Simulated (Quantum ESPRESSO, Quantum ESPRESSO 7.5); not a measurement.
# 1T-SnSSe, 1 layer, stepped through biaxial strain

Wanted: a table for 1T-SnSSe, 1 layer against biaxial strain, and what can be fitted to it.

Method: plane-wave DFT, PBE, GBRV ultrasoft pseudopotentials, in Quantum ESPRESSO 7.5.

**1. The starting structure**

The cell holds 3 atoms: 1 Se, 1 Sn and 1 S. Cell: a = 3.785 Å, b = 3.785 Å, c = 17.048 Å, α = 90.0°, β = 90.0°, γ = 120.0°. It derives from SnSSe. Vacuum lies along c.

Set-up: Cell and atoms are first relaxed; each strained cell is then held and the atoms relax in it. A periodic run with 15 Å of vacuum in the starting cell and a dipole correction gives the vacuum levels, and bands follow along a path.

Members -2, -1, 0, 1 and 2 took the same steps and show in the table alone.

This sheet is a model structure: its symmetry is held, and its stability is not tested here.

**2. Relaxing cell and ions of the reference**

What the set-up leaves free in this member is relaxed.

ref.relax.in reads:

```
&control
  prefix = 'ref.relax'
  outdir = './out'
  pseudo_dir = './pseudo'
  nstep = 80
  forc_conv_thr = 0.0004
  calculation = 'vc-relax'
  etot_conv_thr = 1e-06
/
&system
  ibrav = 0
  nat = 3
  ntyp = 3
  ecutwfc = 50
  ecutrho = 250
  occupations = 'smearing'
  smearing = 'fd'
  degauss = 0.004
/
&electrons
  conv_thr = 1e-09
  mixing_beta = 0.4
  electron_maxstep = 120
  mixing_mode = 'plain'
/
&ions
/
&cell
  cell_dofree = '2Dxy'
  press_conv_thr = 0.3
/
ATOMIC_SPECIES
  Se  78.9710  se_pbe_v1.uspp.F.UPF
  Sn  118.7100  sn_pbe_v1.4.uspp.F.UPF
  S   32.0600  s_pbe_v1.4.uspp.F.UPF
CELL_PARAMETERS angstrom
  3.78500000000000 0.00000000000000 0.00000000000000
  -1.89250000000000 3.27790615332410 0.00000000000000
  0.00000000000000 0.00000000000000 17.04787102000359
ATOMIC_POSITIONS crystal
  Se  0.666666666700 0.333333333300 0.439937631579
  Sn  0.000000000000 0.000000000000 0.507596744418
  S   0.333333333300 0.666666666700 0.560062368421
K_POINTS automatic
  12 12 1 0 0 0
```

Launch:

```
> OMP_NUM_THREADS=1 mpirun -n 4 pw.x -nk 4 -in ref.relax.in > ref.relax.out
```

The log of the run:

```text
Program PWSCF v.7.5 starts
[citation notice left out]

     Parallel version (MPI & OpenMP), running on       4 processor cores
     Number of MPI processes:                 4
     Threads/MPI process:                     1

     MPI processes distributed on     1 nodes
[...]
Current dimensions of program PWSCF are:
     Max number of different atomic species (ntypx) = 10
     Max number of k-points (npk) =  40000
     Max angular momentum in pseudopotentials (lmaxx) =  4
     Message from routine setup:
     using ibrav=0 with symmetry is DISCOURAGED, use correct ibrav instead

     K-points division:     npool     =       4
     Subspace diagonalization in iterative solution of the eigenvalue problem:
     a serial algorithm will be used

     G-vector sticks info
     --------------------
     sticks:   dense  smooth     PW     G-vecs:    dense   smooth      PW
     Sum         871     703    199                95017    68083   10777

     Using Slab Decomposition

     bravais-lattice index     =            0
     lattice parameter (alat)  =       7.1526  a.u.
     unit-cell volume          =    1427.3456 (a.u.)^3
     number of atoms/cell      =            3
     number of atomic types    =            3
     number of electrons       =        26.00
     number of Kohn-Sham states=           17
     kinetic-energy cutoff     =      50.0000  Ry
     charge density cutoff     =     250.0000  Ry
     scf convergence threshold =      1.0E-09
     mixing beta               =       0.4000
     number of iterations used =            8  plain     mixing
     energy convergence thresh.=      1.0E-06
     force convergence thresh. =      4.0E-04
     press convergence thresh. =      3.0E-01
     Exchange-correlation=  SLA  PW   PBX  PBC
                           (   1   4   3   4   0   0   0)
     nstep                     =           80

     celldm(1)=   7.152613  celldm(2)=   0.000000  celldm(3)=   0.000000
     celldm(4)=   0.000000  celldm(5)=   0.000000  celldm(6)=   0.000000

     crystal axes: (cart. coord. in units of alat)
               a(1) = (   1.000000   0.000000   0.000000 )
               a(2) = (  -0.500000   0.866025   0.000000 )
               a(3) = (   0.000000   0.000000   4.504061 )

     reciprocal axes: (cart. coord. in units 2 pi/alat)
               b(1) = (  1.000000  0.577350 -0.000000 )
               b(2) = (  0.000000  1.154701  0.000000 )
               b(3) = (  0.000000 -0.000000  0.222022 )

     PseudoPot. # 1 for Se read from file:
     ./pseudo/se_pbe_v1.uspp.F.UPF
     Pseudo is Ultrasoft + core correction, Zval =  6.0
     Generated by new atomic code, or converted to UPF format
     Using radial grid of  877 points,  6 beta functions with:
                l(1) =   0
                l(2) =   0
                l(3) =   1
                l(4) =   1
                l(5) =   2
                l(6) =   2
     Q(r) pseudized with  8 coefficients,  rinner =    1.300   1.300   1.300
                                                       1.300   1.300

     PseudoPot. # 2 for Sn read from file:
     ./pseudo/sn_pbe_v1.4.uspp.F.UPF
     Pseudo is Ultrasoft + core correction, Zval = 14.0
     Generated by new atomic code, or converted to UPF format
     Using radial grid of  891 points,  6 beta functions with:
                l(1) =   0
                l(2) =   0
                l(3) =   1
                l(4) =   1
                l(5) =   2
                l(6) =   2
     Q(r) pseudized with  8 coefficients,  rinner =    1.350   1.350   1.350
                                                       1.350   1.350

     PseudoPot. # 3 for S  read from file:
     ./pseudo/s_pbe_v1.4.uspp.F.UPF
     Pseudo is Ultrasoft + core correction, Zval =  6.0
     Generated by new atomic code, or converted to UPF format
     Using radial grid of  907 points,  6 beta functions with:
                l(1) =   0
                l(2) =   0
                l(3) =   1
                l(4) =   1
                l(5) =   2
                l(6) =   2
     Q(r) pseudized with  8 coefficients,  rinner =    1.300   1.300   1.300
                                                       1.300   1.300

     atomic species   valence    mass     pseudopotential
     Se                6.00    78.97100     Se( 1.00)
     Sn               14.00   118.71000     Sn( 1.00)
     S                 6.00    32.06000     S ( 1.00)

      6 Sym. Ops. (no inversion) found

   Cartesian axes

     site n.     atom                  positions (alat units)
         1        Se     tau(   1) = (   0.5000000   0.2886751   1.9815059  )
         2        Sn     tau(   2) = (   0.0000000   0.0000000   2.2862467  )
         3        S      tau(   3) = (  -0.0000000   0.5773503   2.5225551  )

     number of k points=    19  Fermi-Dirac smearing, width (Ry)=  0.0040
                       cart. coord. in units 2pi/alat
        k(    1) = (   0.0000000   0.0000000   0.0000000), wk =   0.0138889
        k(    2) = (   0.0000000   0.0962250   0.0000000), wk =   0.0833333
        k(    3) = (   0.0000000   0.1924501   0.0000000), wk =   0.0833333
        k(    4) = (   0.0000000   0.2886751   0.0000000), wk =   0.0833333
        k(    5) = (   0.0000000   0.3849002   0.0000000), wk =   0.0833333
        k(    6) = (   0.0000000   0.4811252   0.0000000), wk =   0.0833333
        k(    7) = (   0.0000000  -0.5773503   0.0000000), wk =   0.0416667
        k(    8) = (   0.0833333   0.1443376   0.0000000), wk =   0.0833333
        k(    9) = (   0.0833333   0.2405626   0.0000000), wk =   0.1666667
        k(   10) = (   0.0833333   0.3367877   0.0000000), wk =   0.1666667
[...]
k(   19) = (   0.3333333   0.5773503   0.0000000), wk =   0.0277778

     Dense  grid:    95017 G-vectors     FFT dimensions: (  36,  36, 180)

     Smooth grid:    68083 G-vectors     FFT dimensions: (  36,  36, 150)

     Estimated max dynamical RAM per process >     162.42 MB

     Estimated total dynamical RAM >     580.09 MB

     Check: negative core charge=   -0.000001

     Initial potential from superposition of free atoms

     starting charge      24.9998, renormalised to      26.0000

     negative rho (up, down):  1.860E-04 0.000E+00
     Starting wfcs are   17 randomized atomic wfcs

     total cpu time spent up to now is        2.0 secs

     per-process dynamical memory:    81.7 Mb

     Self-consistent Calculation

     iteration #  1     ecut=    50.00 Ry     beta= 0.40
     Davidson diagonalization with overlap
     ethr =  1.00E-02,  avg # of iterations =  5.3

[...]
Total force =     0.115111     Total SCF correction =     0.000102

     Computing stress (Cartesian axis) and pressure

     negative rho (up, down):  3.175E-04 0.000E+00
          total   stress  (Ry/bohr**3)                   (kbar)     P=       21.89
   0.00010944  -0.00000000   0.00000000           16.10       -0.00        0.00
   0.00000000   0.00010944   0.00000000            0.00       16.10        0.00
  -0.00000000   0.00000000   0.00022746           -0.00        0.00       33.46

     Energy error            =      5.7E-02 Ry
     Gradient error          =      8.7E-02 Ry/Bohr
     Cell gradient error     =      1.6E+01 kbar

     number of scf cycles    =   3
     number of bfgs steps    =   2

     enthalpy           old  =    -226.9186304957 Ry
     enthalpy           new  =    -226.9754096724 Ry

     CASE: enthalpy          _new < enthalpy          _old

     new trust radius        =       0.2948314422 bohr
     new conv_thr            =       0.0000000010 Ry

     new unit-cell volume =   1566.79479 a.u.^3 (   232.17503 Ang^3 )
     density =      1.64313 g/cm^3

CELL_PARAMETERS (angstrom)
   3.965585955   0.000000000   0.000000000
  -1.982792977   3.434298178   0.000000000
   0.000000000   0.000000000  17.047871020

ATOMIC_POSITIONS (crystal)
Se               0.6666666667        0.3333333333        0.4191443079
Sn              -0.0000000000       -0.0000000000        0.5060270077
S                0.3333333333        0.6666666667        0.5824254288

[...]
NEW-OLD atomic charge density approx. for the potential
     New effective cutoffs (rho, wfc):  249.57   49.93

     negative rho (up, down):  4.342E-04 0.000E+00

     total cpu time spent up to now is       86.7 secs

     per-process dynamical memory:    87.4 Mb

[...]
!    total energy              =    -227.00500279 Ry
[...]
Total force =     0.035820     Total SCF correction =     0.000066
[...]
number of bfgs steps    =   3
[...]
new trust radius        =       0.0972421638 bohr
[...]
!    total energy              =    -227.00806844 Ry
[...]
Total force =     0.014388     Total SCF correction =     0.000051
[...]
number of bfgs steps    =   4
[...]
new trust radius        =       0.0699372280 bohr
[...]
!    total energy              =    -227.01017556 Ry
[...]
Total force =     0.002585     Total SCF correction =     0.000033
[...]
number of bfgs steps    =   5
[...]
new trust radius        =       0.0769309508 bohr
[...]
!    total energy              =    -227.01324428 Ry
[...]
Total force =     0.011119     Total SCF correction =     0.000013
[...]
number of bfgs steps    =   6
[...]
new trust radius        =       0.1153964262 bohr
[...]
!    total energy              =    -227.01687386 Ry
[...]
Total force =     0.019090     Total SCF correction =     0.000010
[...]
number of bfgs steps    =   7
[...]
new trust radius        =       0.1730946392 bohr
[...]
!    total energy              =    -227.02013555 Ry
[...]
Total force =     0.017133     Total SCF correction =     0.000038
[...]
number of bfgs steps    =   8
[...]
new trust radius        =       0.0345069988 bohr
[...]
!    total energy              =    -227.02085006 Ry
[...]
Total force =     0.005532     Total SCF correction =     0.000015
[...]
number of bfgs steps    =   9
[...]
new trust radius        =       0.0224481173 bohr
[...]
Self-consistent Calculation

     iteration #  1     ecut=    50.00 Ry     beta= 0.40
     Davidson diagonalization with overlap
     ethr =  1.00E-06,  avg # of iterations =  6.3

     Threshold (ethr) on eigenvalues was too large:
     Diagonalizing with lowered threshold

     Davidson diagonalization with overlap
     ethr =  7.83E-08,  avg # of iterations =  3.0

     negative rho (up, down):  2.279E-04 0.000E+00

     total cpu time spent up to now is      260.7 secs

     total energy              =    -227.02092897 Ry
     estimated scf accuracy    <       0.00001989 Ry

[...]
iteration #  8     ecut=    50.00 Ry     beta= 0.40
[...]
negative rho (up, down):  2.283E-04 0.000E+00

[...]
End of self-consistent calculation

          k = 0.0000 0.0000 0.0000 (  8437 PWs)   bands (ev):

   -22.9031 -22.9031 -22.8678 -22.8520 -22.8520 -15.2862 -13.8076  -7.1868
    -2.9013  -2.6400  -2.6400  -1.7119  -1.7119  -0.0388   1.5857   3.0886
     3.0886

          k =-0.0000 0.0968 0.0000 (  8452 PWs)   bands (ev):

   -22.9061 -22.9002 -22.8657 -22.8541 -22.8520 -15.2163 -13.7580  -7.2036
    -3.1293  -2.8650  -2.7896  -2.1585  -1.7244   0.2967   2.0099   2.9280
     3.2505

          k =-0.0000 0.1936 0.0000 (  8474 PWs)   bands (ev):

   -22.9150 -22.8923 -22.8620 -22.8570 -22.8513 -15.0112 -13.6209  -7.2965
    -4.0693  -3.1352  -2.9960  -2.7409  -1.7899   0.5677   2.3239   3.3551
     3.6315

          k =-0.0000 0.2905 0.0000 (  8508 PWs)   bands (ev):

   -22.9285 -22.8836 -22.8681 -22.8485 -22.8480 -14.6872 -13.4329  -7.5746
    -4.9453  -3.6614  -3.5218  -2.6389  -1.9064   0.2335   2.5256   3.8990
     3.9968

          k =-0.0000 0.3873 0.0000 (  8544 PWs)   bands (ev):

   -22.9432 -22.8787 -22.8744 -22.8410 -22.8387 -14.2819 -13.2607  -8.0593
    -5.5995  -4.0191  -3.8498  -2.5449  -2.0303  -0.2808   2.6008   3.8769
     4.1868

          k =-0.0000 0.4841 0.0000 (  8536 PWs)   bands (ev):

   -22.9540 -22.8786 -22.8772 -22.8336 -22.8312 -13.8755 -13.1894  -8.5294
    -6.0350  -4.0817  -4.0647  -2.5172  -2.1208  -0.6630   2.5432   3.8117
     4.2357

[...]
the Fermi energy is    -1.2307 ev

!    total energy              =    -227.02093078 Ry
     estimated scf accuracy    <          3.6E-11 Ry
     smearing contrib. (-TS)   =      -0.00000137 Ry
     internal energy E=F+TS    =    -227.02092941 Ry

     The total energy is F=E-TS. E is the sum of the following terms:
     one-electron contribution =    -662.28796036 Ry
     hartree contribution      =     338.22291612 Ry
     xc contribution           =     -81.17459166 Ry
     ewald contribution        =     178.21870648 Ry

     convergence has been achieved in   8 iterations

     negative rho (up, down):  2.283E-04 0.000E+00

     Forces acting on atoms (cartesian axes, Ry/au):

     atom    1 type  1   force =     0.00000000    0.00000000    0.00024086
     atom    2 type  2   force =     0.00000000   -0.00000000   -0.00058903
     atom    3 type  3   force =     0.00000000   -0.00000000    0.00034817

     Total force =     0.000725     Total SCF correction =     0.000009

     Computing stress (Cartesian axis) and pressure

     negative rho (up, down):  2.283E-04 0.000E+00
          total   stress  (Ry/bohr**3)                   (kbar)     P=       -0.99
   0.00000015   0.00000000   0.00000000            0.02        0.00        0.00
  -0.00000000   0.00000015  -0.00000000           -0.00        0.02       -0.00
   0.00000000   0.00000000  -0.00002054            0.00        0.00       -3.02

     Energy error            =      8.1E-05 Ry
     Gradient error          =      5.9E-04 Ry/Bohr
     Cell gradient error     =      2.3E-02 kbar

     number of scf cycles    =  11
     number of bfgs steps    =  10

     enthalpy           old  =    -227.0208500550 Ry
     enthalpy           new  =    -227.0209307782 Ry

     CASE
```

Elapsed: 5.6 min, on 4 MPI ranks of Arm Neoverse V1, shared host; peak memory 0.72 GiB; 22 min of CPU time.

Relaxation path:

| step | energy less that of the first step (eV) | largest force (eV/Å) | volume (Å³) |
| --- | --- | --- | --- |
| 1 | 0.0000 | 5.2510 | 211.51 |
| 2 | -1.3294 | 3.6086 | 219.56 |
| 3 | -2.1019 | 2.2440 | 226.16 |
| 4 | -2.5046 | 0.7017 | 232.18 |
| 5 | -2.5463 | 0.2698 | 232.45 |
| 6 | -2.5750 | 0.0503 | 230.82 |
| 7 | -2.6167 | 0.2315 | 226.68 |
| 8 | -2.6661 | 0.3881 | 220.04 |
| 9 | -2.7105 | 0.3359 | 210.27 |
| 10 | -2.7202 | 0.1033 | 208.50 |
| 11 | -2.7213 | 0.0151 | 208.92 |
| 12 | -2.7213 | 0.0073 | 208.94 |
| 13 | -2.7163 | 0.0072 | 208.94 |

| cell as run | before | after | change |
| --- | --- | --- | --- |
| a (Å) | 3.785 | 3.762 | -0.6 % |
| b (Å) | 3.785 | 3.762 | -0.6 % |

The atoms that moved most (Å, along periodic axes as changes of fractional coordinates times the final cell, across vacuum about the mean position):

| atom | dx | dy | dz | length |
| --- | --- | --- | --- | --- |
| S3 | 0.000 | 0.000 | 0.538 | 0.538 |
| Se1 | 0.000 | 0.000 | -0.504 | 0.504 |
| Sn2 | 0.000 | 0.000 | -0.034 | 0.034 |

Final coordinates:

```
CELL_PARAMETERS angstrom
3.76189 0.00000 0.00000
-1.88094 3.25789 0.00000
0.00000 0.00000 17.04787
ATOMIC_POSITIONS crystal
Se 0.66667 0.33333 0.41038
Sn 0.00000 0.00000 0.50562
S 0.33333 0.66667 0.59160
```

 The last row is no step: it is a fresh SCF in the final cell with a new plane-wave basis, +5 meV from the row before.

Numbers from this step:

- free energy: -3088.7722 eV
- Fermi energy: -1.232 eV

(Continued in part 2 of 7.)

[Logs are printed without paths, hosts, clocks, repeated set-up lines and the standing remarks that a program may print on its own settings, such as how far it seeks lower states.]

[Hosts, paths, dates, database ids (printed as entryN), source tags and the programs' standing remarks are cut or masked in the printed files.]

[Maps of the electrostatic potential energy from the unnamed code leave out the sawtooth potential of an applied field or a dipole correction, so their vacuum need not be flat; planar profiles and work functions include it.]
